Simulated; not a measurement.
System: Ta(110).

The cell holds 7 atoms: 7 Ta. Cell: a = 2.867 Å, b = 2.867 Å, c = 32.043 Å, α = 90.0°, β = 90.0°, γ = 70.5°. Vacuum lies along c.

```xyz
7
Lattice="2.3405 -1.6550 0.0000 2.3405 1.6550 0.0000 0.0000 0.0000 32.0431" Properties=species:S:1:pos:R:3
Ta    0.0000    0.0000    9.0000
Ta    2.3405    0.0000   11.3405
Ta    0.0000    0.0000   13.6810
Ta    2.3405    0.0000   16.0216
Ta    0.0000    0.0000   18.3621
Ta    2.3405    0.0000   20.7026
Ta    0.0000    0.0000   23.0431
```

Method: plane-wave DFT, PBE, built-in PAW. Run with metal Ta, face 110, setting PBE, built-in PAW (420 eV).

Running mean over 2.341 Å of the planar mean; the ramp of the sawtooth is left out.

Q: Predict the electron's electrostatic potential energy less the Fermi level against z.

In the vacuum the potential turns flat, and its height over the Fermi level, 4.79 eV, is the work function of the face beside that plateau.

Table of electron's electrostatic potential energy less the Fermi level by z:

| z (Å) | electron's electrostatic potential energy less the Fermi level (eV) |
| --- | --- |
| 4 | 4.79 |
| 5 | 4.77 |
| 6 | 4.60 |
| 7 | 2.94 |
| 8 | -5.21 |
| 9 | -10.1 |
| 10 | -10.0 |
| 11 | -10.0 |
| 12 | -10.00 |
| 13 | -9.97 |
| 14 | -9.98 |
| 15 | -9.98 |
| 16 | -9.97 |
| 17 | -9.98 |
| 18 | -9.98 |
| 19 | -9.97 |
| 20 | -10.00 |
| 21 | -10.00 |
| 22 | -10.0 |
| 23 | -10.1 |
| 24 | -5.61 |
| 25 | 2.75 |
| 26 | 4.58 |
| 27 | 4.77 |
| 28 | 4.79 |

Measured cost of this study's runs, whether or not they are used above (Ta, 7 atoms, k-mesh 15×15×1), all on 2 threads of Arm Neoverse N1, shared host:

| run | level | cutoff | wall time |
| --- | --- | --- | --- |
| SCF | PBE | 420 eV | 2 min |
| SCF | LDA | 420 eV | 2 min |
| SCF | PBEsol | 420 eV | 2 min |
| SCF | RPBE | 420 eV | 1.9 min |
| SCF | r2SCAN | 500 eV | 3.6 min |
| SCF | PBE | 1290 eV | 10 min |
| SCF | PBE | 1000 eV | 21 min |
| SCF | LDA | 789.1 eV | 6.7 min |
| relaxation of atoms | PBE | 420 eV | 6.1 min |
| SCF | PBE, spin-orbit | 420 eV | 21 min |

[Logs are printed without paths, hosts, clocks, repeated set-up lines and the standing remarks that a program may print on its own settings, such as how far it seeks lower states.]

[Hosts, paths, dates, database ids (printed as entryN), source tags and the programs' standing remarks are cut or masked in the printed files.]

[Maps of the electrostatic potential energy from the program leave out the sawtooth potential of an applied field or a dipole correction, so their vacuum need not be flat; planar profiles and work functions include it.]
